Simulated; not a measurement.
## black arsenene monolayer: gap against applied field, fitted and tested on a withheld row

System: black arsenene monolayer, 4 As in the cell. Cell as run: a = 4.516, b = 3.697, c = 20.405 Å, angles 90.0, 90.0, 90.0°, 4 atoms. From the study “Black arsenene monolayer in a perpendicular field”.

Method: plane-wave DFT, PBE-D3(BJ), built-in PAW; response to a field along the normal, atoms held. Semilocal functionals give gaps that are too small, and excitons are not included. Spin-orbit coupling is left out.

The smaller of the gaps on the path and on the k-mesh, counted as 0 under 0.03 eV.

Results; the value marked ? is withheld:

```
applied field (V/Å)  gap (eV)
               -0.2    0.3920
               -0.1    0.3940
                  0    0.3946
                0.1         ?
                0.2    0.3920
               0.35    0.3863
```

Fit the rows given and predict the gap at applied field = 0.1 V/Å.

**Law.** A field shifts band edges to first order where they sit on different layers and to second order through mixing, so the gap is fitted as a parabola in the field. In symbols, E_g = c0 + c1 F + c2 F², with gap in eV.

**Fit.** Least squares on 5 rows gives c0 = 0.394662, c1 = -1.2992e-4 and c2 = -0.067649.

```
applied field (V/Å)  computed      fit  computed − fit
               -0.2    0.3920  0.39198         0.00002
               -0.1    0.3940  0.39400         0.00000
                  0    0.3946  0.39466        -0.00006
                0.2    0.3920  0.39193         0.00007
               0.35    0.3863  0.38633        -0.00003
```

The linear term is -1.3e-4 eV per V/Å and the quadratic one -0.0676 eV per (V/Å)².

**Prediction.** At applied field = 0.1 V/Å the law predicts 0.39397 eV. The computed value is 0.3940 eV, within one unit of its last digit of the prediction. The row lies between fitted rows, so this is an interpolation. The miss is of the size of the rounding of the printed values.

Measured cost of this study's runs, whether or not they are used above (PBE-D3(BJ), As, 4 atoms, k-mesh 10×12×1, cutoff 420 eV), all on 2 threads of AMD EPYC 7R43 (Zen 3), shared host:

| run | runs | wall time |
| --- | --- | --- |
| SCF, bands and DOS | 2 | 1.9 min each |
| SCF and bands | 4 | 57 to 71 s each |

[Logs are printed without paths, hosts, clocks, repeated set-up lines and the standing remarks that a program may print on its own settings, such as how far it seeks lower states.]

[Hosts, paths, dates, database ids (printed as entryN), source tags and the programs' standing remarks are cut or masked in the printed files.]

[Maps of the electrostatic potential energy from the program leave out the sawtooth potential of an applied field or a dipole correction, so their vacuum need not be flat; planar profiles and work functions include it.]
